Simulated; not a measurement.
# YVO4 (I4_1/amd): the gap up the ladder of methods

What gap does each level of theory give for YVO4 (I4_1/amd), and in what time?

Main program and level: unnamed code; density functionals, hybrids and G0W0, plane waves, PAW.

## (1) Starting point

It takes space group I4_1/amd (No. 141, tetragonal). The conventional cell has a = 7.118 Å, b = 7.118 Å, c = 6.289 Å, α = 90.00°, β = 90.00°, γ = 90.00°. Y has 8 O at 2.30 to 2.43 Å nearest. V has 4 O at 1.71 Å nearest. O has 1 V at 1.71 Å and 2 Y at 2.30 to 2.43 Å nearest. Farther neighbours and most contacts between anions are not listed.

The cell and positions come from the Crystallography Open Database and are kept as given unless a step says otherwise. The default PAW set here is soft_2. Its files were made with PBE.

## (2) LDA on the 6×6×6 mesh

This step: DFT, LDA, plane waves, PAW.

Contents of input.yaml:

```yaml
crystal:
  lattice:
    - [-3.55915, 3.55915, 3.14465]
    - [3.55915, -3.55915, 3.14465]
    - [3.55915, 3.55915, -3.14465]
  atoms:
    - { symbol: "Y", position: [0.75, 0.25, 0.5] }
    - { symbol: "Y", position: [0.0, 0.0, 0.0] }
    - { symbol: V, position: [0.5, 0.5, 0.0] }
    - { symbol: V, position: [0.25, 0.75, 0.5] }
    - { symbol: O, position: [0.51, 0.3258, 0.1842] }
    - { symbol: O, position: [0.0758, 0.3916, 0.3158] }
    - { symbol: O, position: [0.1416, 0.3258, 0.8158] }
    - { symbol: O, position: [0.0758, 0.76, 0.6842] }
    - { symbol: O, position: [0.24, 0.9242, 0.3158] }
    - { symbol: O, position: [0.6742, 0.49, 0.8158] }
    - { symbol: O, position: [0.6084, 0.9242, 0.6842] }
    - { symbol: O, position: [0.6742, 0.8584, 0.1842] }
kpoints:
  mp_grid: { grid: [6, 6, 6] }
  band_path:
    path:
      - [0.0, 0.0, 0.0]
      - [0.0, 0.0, 0.5]
      - [-0.5, 0.5, 0.5]
      - [0.44516056, 0.44516056, -0.44516056]
      - [-0.44516056, 0.55483944, 0.44516056]
      - [0.25, 0.25, 0.25]
      - [0.0, 0.5, 0.0]
      - [0.044516056, 0.044516056, -0.044516056]
    npoints: 1
hamiltonian:
  xc: lda
scf:
  occupations: { method: fixed }
  n_extra_bands: 8
output:
  eigenvalues: true
```

The run is started by

```sh
dft run input.yaml --threads 3 --pin off --max-ram 92160MiB --backend cuda --events-out ev --progress --plain --runs-dir out --devices 1 --max-vram 13GiB
```

Numbers of over 12 decimals in the logs are rounded to 6 here.

The log of the run:

```text
scf.n_extra_bands = 8 over 48 filled bands (N_el = 96.0): the run solves 56 bands
GPUs: using 1 of 1 available (devices: 1).
Engine: dft, x86_64-unknown-linux-gnu
Pseudopotentials: kind: paw
Pseudopotential: Y, paw, valence charge 11, recommended cutoff 420 eV (normal), Y.paw
Pseudopotential: V, paw, valence charge 13, recommended cutoff 420 eV (normal), V.paw
Pseudopotential: O, paw, valence charge 6, recommended cutoff 420 eV (normal), O.paw
Functional definition: SPW92
  exchange = slater_x
  correlation = pw_c
device memory: the entry about to start is reckoned to put 3.4 GiB on a device that reports 52.6 GiB free (of which the cap on the GPU budget leaves the run 13.0 GiB)
GPU FFT provider: cuFFT
GPU libraries: cuBLAS 13.8.2, cuFFT 12.4.0, cuSOLVER 12.3.4
Crystal: 12 atoms, lattice volume = 159.340 Å³
Basis set: ecut = 420 eV, 3111 PW (Γ)
Bands: 56, of which v1, the nominal top of the filled ones, is band 48 counted from 1 (47 counted from 0)
Symmetry: 16 space group operations
Space group: I41/amd (ITA 141), of the structure as read, at distance tolerance 5.4e-5 Å
k-points: 30 of 216
Non-local potential: Y, projectors of the file, l = 0: 3, l = 1: 2, l = 2: 2, l = 3: 1
Non-local potential: V, projectors of the file, l = 0: 3, l = 1: 2, l = 2: 3, l = 3: 1
Non-local potential: O, projectors of the file, l = 0: 2, l = 1: 2, l = 2: 1
PAW form: soft (Blöchl's): semilocal exchange-correlation on the pseudo side does not see the compensation charge
PAW frozen core: Y, regenerated for the run's functional, and the local potential with it (the file was generated under x = pbe(κ = 0.804, μ = 0.219515), c = pbe(β = 0.066725))
PAW frozen core: V, regenerated for the run's functional, and the local potential with it (the file was generated under x = pbe(κ = 0.804, μ = 0.219515), c = pbe(β = 0.066725))
PAW frozen core: O, regenerated for the run's functional, and the local potential with it (the file was generated under x = pbe(κ = 0.804, μ = 0.219515), c = pbe(β = 0.066725))
PAW one-centre angular grid: Y, 590 points (default); XC on 64 Gauss nodes
PAW one-centre angular grid: V, 590 points (default); XC on 64 Gauss nodes
PAW one-centre angular grid: O, 110 points (default); XC on 64 Gauss nodes
Initial density: superposition of atomic densities (neutral atoms: chi_scale 0, normalization atom), corrected by the library's trained network
Initial wavefunctions: pseudopotential atomic-orbital guess
GPU buffer pool allocated for 64000 grid points (all kernels)
GPU transforms: local potential and band sums: pruned to the plane-wave sphere, on 40×40×40
Functional: x = slater, c = lda
SCF iter   1: F=—  HF=-17671.010018 eV  |F-HF|=—  |Δ(HF+E_count)|=         —  Δρ=1.81e-2  dr2=4.84e-1  ethr=1.77e-3  ⟨swp⟩=4.7  Hψ=5554  notcnv=0  defer=151
preconditioner: auto → Resta (q_TF=auto, 2.507 Å⁻¹)  ε∞=5.6  [insulator: Δε(μ)=2.667 eV  Ē_g=12.000 eV  n_scr=46 (ndim 8)  ℏωp=25.6 eV  f_vac=0.072  ε∞_Penn≈5.6]
SCF iter   2: F=—  HF=-17670.941483 eV  |F-HF|=—  |Δ(HF+E_count)|=   6.85e-2  Δρ=1.32e-2  dr2=2.89e-1  ethr=5.04e-4  ⟨swp⟩=2.0  Hψ=2949  notcnv=0  defer=126
SCF iter   3: F=—  HF=-17670.906467 eV  |F-HF|=—  |Δ(HF+E_count)|=   3.50e-2  Δρ=3.92e-3  dr2=2.48e-2  ethr=3.01e-4  ⟨swp⟩=2.0  Hψ=2379  notcnv=0  defer=122
SCF iter   4: F=—  HF=-17670.902656 eV  |F-HF|=—  |Δ(HF+E_count)|=   3.81e-3  Δρ=1.53e-3  dr2=2.69e-3  ethr=2.58e-5  ⟨swp⟩=2.0  Hψ=2320  notcnv=0  defer=177
SCF iter   5: F=—  HF=-17670.902399 eV  |F-HF|=—  |Δ(HF+E_count)|=   2.57e-4  Δρ=2.54e-4  dr2=1.15e-4  ethr=2.80e-6  ⟨swp⟩=2.1  Hψ=2202  notcnv=0  defer=180
SCF iter   6: F=—  HF=-17670.901457 eV  |F-HF|=—  |Δ(HF+E_count)|=   9.41e-4  Δρ=4.10e-5  dr2=3.54e-6  ethr=1.19e-7  ⟨swp⟩=2.0  Hψ=1970  notcnv=0  defer=120
SCF iter   7: F=—  HF=-17670.901676 eV  |F-HF|=—  |Δ(HF+E_count)|=   2.18e-4  Δρ=1.97e-5  dr2=9.01e-7  ethr=3.69e-9  ⟨swp⟩=2.1  Hψ=2622  notcnv=0  defer=120
SCF iter   8: F=-17670.901676 eV  HF=-17670.901676 eV  |F-HF|=3.08e-9  |Δ(HF+E_count)|=   8.11e-8  Δρ=2.49e-6  dr2=1.29e-8  ethr=1.04e-10  ⟨swp⟩=8.1  Hψ=5140  notcnv=0
SCF 1 converged in 8 iterations: F = -17670.901676 eV  dr2 = 1.29e-8
[...]
device memory: the entry about to start is reckoned to put 2.9 GiB on a device that reports 58.1 GiB free (of which the cap on the GPU budget leaves the run 13.0 GiB)
NSCF: frozen V_eff on 8 k-points
SCF converged after 8 iterations
Free energy (F): -17670.901676 eV
Harris-Foulkes:  -17670.901676 eV  (|F-HF|=3.08e-9)
Internal energy: -17670.901676 eV  (E = F + TS)
E sigma→0 (E₀):  -17670.901676 eV
Fermi energy:    5.926198 eV
--- Per-component energies (eV) ---
  E_band       = -874.913299
  E_kinetic    = 2672.646202
  E_local      = -7308.552780  (includes V_loc(G=0)·N_el)
  E_nonlocal   = 413.013154
  E_hartree    = 2807.054831
  E_xc         = -1181.344006
  E_vxc        = -1471.716183  (∫ρ·V_xc dr)
  E_paw        = -8742.275857  (= ΣΔE_a)
  E_vpaw       = -794.432329  (= ΣTr[D̂ρ^β])
  E_aug_tail   = 0.020613  (compensation charges beyond the density's cutoff)
  E_ewald      = -6333.590677
  E_core_change = 2.126843  (= ΣΔE_core)
  E_smearing   = -0.000000  (= −TS)
  E_closure    = -0.000000  (closes the sum)
  Σ components = -17670.901676   (vs F -17670.901676, Δ=0.00e0)
--- Band table (eV; the first three rows and the last of 30) ---
  k-point 0: bands = [... 44 lower, 5.5178, 5.5220, 5.5220, 5.9262, 8.7779, 9.5038, 9.7310, 9.7906, ... 4 higher]
  k-point 1: bands = [... 44 lower, 5.4263, 5.4605, 5.5437, 5.8662, 8.9029, 9.5058, 9.6771, 9.8363, ... 4 higher]
  k-point 2: bands = [... 44 lower, 5.2162, 5.3220, 5.5345, 5.7055, 9.2140, 9.5227, 9.5741, 9.8662, ... 4 higher]
  k-point 29: bands = [... 44 lower, 5.1005, 5.1005, 5.3561, 5.3561, 9.5458, 9.5458, 9.8507, 9.8507, ... 4 higher]
```

Run time: 11 s. Hardware: 1 × NVIDIA H100 80GB HBM3 (shared by 6 runs) with 3 threads of AMD EPYC 7R13 (Zen 3), shared host; peak memory 0.91 GiB; 5.7 s of CPU time.

Numbers from this step:

| Quantity | Value |
| --- | --- |
| gap | 2.851 eV |
| valence top at | k = (0.045, 0.045, -0.045) |
| conduction bottom at | Γ |
| least direct gap | 2.852 eV |

Over mesh and listed points the gap is 2.851 eV, from k = (0.045, 0.045, -0.045) to k = Γ, and equal within 1 meV to the least direct gap at k = Γ.

## (3) r2SCAN on the 6×6×6 mesh

Levels along a band path and on the mesh show where this functional puts the band edges.

This step: DFT, r2SCAN, plane waves, PAW.

input.yaml, as its differences from that of step 2:

```diff
@@ -22,15 +22,10 @@
     path:
-      - [0.0, 0.0, 0.0]
-      - [0.0, 0.0, 0.5]
-      - [-0.5, 0.5, 0.5]
-      - [0.44516056, 0.44516056, -0.44516056]
-      - [-0.44516056, 0.55483944, 0.44516056]
-      - [0.25, 0.25, 0.25]
-      - [0.0, 0.5, 0.0]
-      - [0.044516056, 0.044516056, -0.044516056]
-    npoints: 1
+      - [[0.0, 0.0, 0.0], [0.0, 0.0, 0.5], [-0.5, 0.5, 0.5], [0.0, 0.0, 0.0], [0.44516056, 0.44516056, -0.44516056]]
+      - [[-0.44516056, 0.55483944, 0.44516056], [-0.5, 0.5, 0.5]]
+      - [[0.0, 0.0, 0.5], [0.25, 0.25, 0.25], [0.0, 0.5, 0.0], [0.0, 0.0, 0.0]]
+    npoints: 10
 hamiltonian:
-  xc: lda
+  xc: r2scan
 scf:
-  occupations: { method: fixed }
+  occupations: { method: fermi_dirac, width: 0.02 }
   n_extra_bands: 8
@@ -38 +33,5 @@
   eigenvalues: true
+  write_density: true
+  write_potential: true
+  elf: true
+  volumetric_format: npy
```

The log of the run:

```text
[...]
GPUs: using 1 of 1 available (devices: 1).
[...]
GPU FFT provider: cuFFT
GPU libraries: cuBLAS 13.8.2, cuFFT 12.4.0, cuSOLVER 12.3.4
Crystal: 12 atoms, lattice volume = 159.340 Å³
Basis set: ecut = 500 eV, 4023 PW (Γ), exchange–correlation on 180×180×180 points (64 copies of the dense FFT grid, shifted against one another)
Bands: 56, of which v1, the nominal top of the filled ones, is band 48 counted from 1 (47 counted from 0)
Symmetry: 16 space group operations
[...]
k-points: 30 of 216
[...]
GPU buffer pool allocated for 91125 grid points (all kernels)
[...]
SCF iter   1: F=—  HF=-18120.950329 eV  |F-HF|=—  |Δ(HF+E_count)|=         —  Δρ=2.54e-2  dr2=1.30e0  dr2_τ=7.44e-1  ethr=1.77e-3  ⟨swp⟩=6.1  Hψ=5894  notcnv=0
[...]
SCF iter   9: F=-18121.012422 eV  HF=-18121.012423 eV  |F-HF|=5.34e-8  |Δ(HF+E_count)|=   1.04e-7  Δρ=5.52e-6  dr2=6.26e-8  dr2_τ=1.02e-9  ethr=1.04e-10  ⟨swp⟩=8.4  Hψ=5160  notcnv=0
SCF 1 converged in 9 iterations: F = -18121.012422 eV  dr2 = 6.26e-8
[...]
NSCF: frozen V_eff on 83 k-points
SCF converged after 9 iterations
Free energy (F): -18121.012422 eV
[...]
Internal energy: -18121.012422 eV  (E = F + TS)
E sigma→0 (E₀):  -18121.012422 eV
Fermi energy:    7.579960 eV
[...]
--- Band table (eV; the first three rows and the last of 30) ---
  k-point 0: bands = [... 44 lower, 5.5094, 5.5160, 5.5160, 5.9044, 9.2256, 9.9473, 10.1501, 10.1658, ... 4 higher]
  k-point 1: bands = [... 44 lower, 5.4258, 5.4537, 5.5270, 5.8453, 9.3435, 9.9477, 10.1016, 10.2060, ... 4 higher]
  k-point 2: bands = [... 44 lower, 5.2235, 5.3145, 5.5170, 5.6862, 9.6393, 9.9591, 10.0084, 10.2298, ... 4 higher]
  k-point 29: bands = [... 44 lower, 5.0933, 5.0933, 5.3481, 5.3481, 9.9737, 9.9737, 10.2169, 10.2169, ... 4 higher]
```

Elapsed: 10 s, on 1 × NVIDIA H100 80GB HBM3 (shared by 6 runs) with 3 threads; peak memory 1.3 GiB; 21 s of CPU time.

Numbers from this step:

```yaml
filled_bands: 48
gap: 3.321 eV
valence_top_at: k = (0.045, 0.045, -0.045)
conduction_bottom_at: Γ
least_direct_gap: 3.321 eV
```

Over mesh and path the gap is 3.321 eV, from k = (0.045, 0.045, -0.045) to k = Γ, and equal within 1 meV to the least direct gap at k = Γ. r2SCAN against LDA: 3.321 − 2.851 = +0.470 eV. The runs also differ in plane-wave cutoff (420 eV and 500 eV), so how much of this comes from the functional alone is not known.

## (4) r2SCAN+SOC on the 6×6×6 mesh

This run has two-component orbitals with spin-orbit coupling.

This step: DFT, r2SCAN with spin-orbit coupling, plane waves, PAW.

input.yaml, the sections that differ from step 3:

```yaml
kpoints:
  mp_grid: { grid: [6, 6, 6] }
  band_path:
    path:
      - [0.0, 0.0, 0.0]
      - [0.0, 0.0, 0.5]
      - [-0.5, 0.5, 0.5]
      - [0.44516056, 0.44516056, -0.44516056]
      - [-0.44516056, 0.55483944, 0.44516056]
      - [0.25, 0.25, 0.25]
      - [0.0, 0.5, 0.0]
      - [0.044516056, 0.044516056, -0.044516056]
    npoints: 1
scf:
  occupations: { method: fixed }
  n_extra_bands: 16
magnetization:
  noncollinear: true
  spin_orbit: true
output:
  eigenvalues: true
# crystal, hamiltonian: as in step 3
```

The log of the run:

```text
[...]
GPUs: using 1 of 1 available (devices: 1).
[...]
non-collinear run that drives no moment, with spin-orbit: no starting moment large enough to seed its density (crystal.atoms[].spin), no starting occupations that ask for one, no magnetisation constraint and no magnetic field, so the semilocal B_xc is pinned to zero
[...]
GPU FFT provider: cuFFT
[...]
k-point 0: bands = [... 92 lower, 5.5233, 5.5233, 5.9050, 5.9050, 9.2258, 9.2258, 9.9476, 9.9476, ... 12 higher]
  k-point 1: bands = [... 92 lower, 5.5277, 5.5277, 5.8459, 5.8459, 9.3437, 9.3437, 9.9479, 9.9479, ... 12 higher]
  k-point 2: bands = [... 92 lower, 5.5174, 5.5174, 5.6868, 5.6868, 9.6394, 9.6394, 9.9591, 9.9591, ... 12 higher]
  k-point 29: bands = [... 92 lower, 5.3490, 5.3490, 5.3490, 5.3490, 9.9737, 9.9737, 9.9737, 9.9737, ... 12 higher]
[key lines of the parts left out:]
SCF converged after 10 iterations
Magnetization: |M| = 0.0000 μB,  M = (+0.0000, +0.0000, +0.0000) μB
Free energy (F): -18109.647520 eV
Fermi energy:    5.905041 eV
```

Wall time 9.7 s (1 × NVIDIA H100 80GB HBM3 (shared by 6 runs) with 3 threads); peak memory 1.4 GiB.

This step gave:

```yaml
gap: 3.321 eV
valence_top_at: k = (0.045, 0.045, -0.045)
conduction_bottom_at: Γ
least_direct_gap: 3.321 eV
```

Over mesh and listed points the gap is 3.321 eV, from k = (0.045, 0.045, -0.045) to k = Γ, and equal within 1 meV to the least direct gap at k = Γ. r2SCAN+SOC against r2SCAN: 3.321 − 3.321 = +0.000 eV, with the same mesh, set of files (read in its fully relativistic form for the spin-orbit run) and cutoff, and both edges at the same k points. The spin-orbit run sees mesh and listed points alone, so its gap is an upper bound: the coupling can move an edge off these points, and the change over the zone, its sign included where it is small, is not known.

## (5) HSE06 on the 4×4×4 mesh

HSE06 mixes in a quarter of exact exchange at short range.

This step: DFT, HSE06, plane waves, PAW.

input.yaml, as its differences from that of step 4:

```diff
@@ -19,3 +19,3 @@
 kpoints:
-  mp_grid: { grid: [6, 6, 6] }
+  mp_grid: { grid: [4, 4, 4] }
   band_path:
@@ -32,9 +32,6 @@
 hamiltonian:
-  xc: r2scan
+  xc: hse06
 scf:
   occupations: { method: fixed }
-  n_extra_bands: 16
-magnetization:
-  noncollinear: true
-  spin_orbit: true
+  n_extra_bands: 8
 output:
```

The log of the run:

```text
[...]
GPUs: using 1 of 1 available (devices: 1).
[...]
davidson cushion auto → on  (no smearing: the cushion is to keep the highest requested band from converging to the state above it; pin scf.eigensolver.cushion to override)
[...]
GPU FFT provider: cuFFT
GPU libraries: cuBLAS 13.8.2, cuFFT 12.4.0, cuSOLVER 12.3.4
Crystal: 12 atoms, lattice volume = 159.340 Å³
Basis set: ecut = 420 eV, 3111 PW (Γ)
[...]
Fermi energy:    5.219797 eV
[...]
--- Band table (eV; the first three rows and the last of 13) ---
  k-point 0: bands = [... 44 lower, 4.7874, 4.8122, 4.8122, 5.2198, 9.6898, 10.5154, 10.7260, 10.7284, ... 4 higher]
  k-point 1: bands = [... 44 lower, 4.6198, 4.6765, 4.8144, 5.0800, 9.9571, 10.5135, 10.6187, 10.8052, ... 4 higher]
  k-point 2: bands = [... 44 lower, 4.3964, 4.3964, 4.8314, 4.8314, 10.4604, 10.4604, 10.6151, 10.6151, ... 4 higher]
  k-point 12: bands = [... 44 lower, 4.3666, 4.3666, 4.6259, 4.6259, 10.5402, 10.5402, 10.7919, 10.7919, ... 4 higher]
[key lines of the parts left out:]
Free energy (F): -18079.197147 eV
```

The job ended after 44 s (1 × NVIDIA H100 80GB HBM3 (shared by 6 runs) with 3 threads; peak memory 1.7 GiB; 97 s of CPU time).

Numbers from this step:

| Property | Result |
| --- | --- |
| gap | 4.470 eV |
| valence top at | k = (0.045, 0.045, -0.045) |
| conduction bottom at | Γ |
| least direct gap | 4.470 eV |
| exact-exchange fraction | 0.25 |

Over mesh and listed points the gap is 4.470 eV, from k = (0.045, 0.045, -0.045) to k = Γ, and equal within 1 meV to the least direct gap at k = Γ. HSE06 against LDA: 4.470 − 2.851 = +1.619 eV. The runs also differ in mesh (6×6×6 and 4×4×4), so how much of this comes from the functional alone is not known.

## (6) PBE0 on the 4×4×4 mesh

PBE0 mixes in a quarter of exact exchange at all distances.

This step: DFT, PBE0, plane waves, PAW.

input.yaml, as its differences from that of step 5:

```diff
@@ -32,3 +32,3 @@
 hamiltonian:
-  xc: hse06
+  xc: pbe0
 scf:
@@ -38 +38,5 @@
   eigenvalues: true
+  write_density: true
+  write_potential: true
+  elf: true
+  volumetric_format: npy
```

The log of the run:

```text
[...]
GPUs: using 1 of 1 available (devices: 1).
[...]
GPU FFT provider: cuFFT
GPU libraries: cuBLAS 13.8.2, cuFFT 12.4.0, cuSOLVER 12.3.4
Crystal: 12 atoms, lattice volume = 159.340 Å³
Basis set: ecut = 420 eV, 3111 PW (Γ)
Bands: 56, of which v1, the nominal top of the filled ones, is band 48 counted from 1 (47 counted from 0)
Symmetry: 16 space group operations
[...]
k-points: 13 of 64
[...]
Fermi energy:    4.821537 eV
[...]
--- Band table (eV; the first three rows and the last of 13) ---
  k-point 0: bands = [... 44 lower, 4.3876, 4.4139, 4.4139, 4.8215, 10.0567, 10.8981, 11.1094, 11.1114, ... 4 higher]
  k-point 1: bands = [... 44 lower, 4.2195, 4.2771, 4.4165, 4.6807, 10.3276, 10.8953, 10.9996, 11.1909, ... 4 higher]
  k-point 2: bands = [... 44 lower, 3.9944, 3.9944, 4.4319, 4.4319, 10.8388, 10.8388, 10.9975, 10.9975, ... 4 higher]
  k-point 12: bands = [... 44 lower, 3.9636, 3.9636, 4.2245, 4.2245, 10.9220, 10.9220, 11.1791, 11.1791, ... 4 higher]
[key lines of the parts left out:]
Free energy (F): -18079.895847 eV
```

Elapsed: 70 s, on 1 × NVIDIA H100 80GB HBM3 (shared by 6 runs) with 3 threads; peak memory 1.8 GiB; 1.9 min of CPU time.

This step gave:

```yaml
gap: 5.235 eV
valence_top_at: k = (0.045, 0.045, -0.045)
conduction_bottom_at: Γ
least_direct_gap: 5.235 eV
exact_exchange_fraction: 0.25
```

Over mesh and listed points the gap is 5.235 eV, from k = (0.045, 0.045, -0.045) to k = Γ, and equal within 1 meV to the least direct gap at k = Γ. PBE0 against HSE06: 5.235 − 4.470 = +0.765 eV, with the same mesh, files and cutoff, and both edges at the same k points.

[end of part 1 of 2]

[Paths, hosts, dates, memory and timing lines, banners, echoed tables and standing remarks are left out of the program output.]

[Logs are printed without paths, hosts, clocks, repeated set-up lines and the standing remarks that a program may print on its own settings, such as how far it seeks lower states.]

[Runs of the session that timed out or met a known fault of the program may be left out.]

[Cells called generated may have been cut or substituted from an entry of the Crystallography Open Database or the Materials Project.]

[Hosts, paths, dates, database ids (printed as entryN), source tags and the programs' standing remarks are cut or masked in the printed files.]

[Where an RPA ε∞ is given, it is that of the G0W0 mesh and is not shown converged in it. Names of k-points follow the symmetry that the program found, which can be lower than the space group named. Band edges on a path are those of the sampled points; other points can move an edge, and change direct to indirect where valleys lie close.]

[Hybrid gaps are those of their k-mesh and are not shown converged in it.]
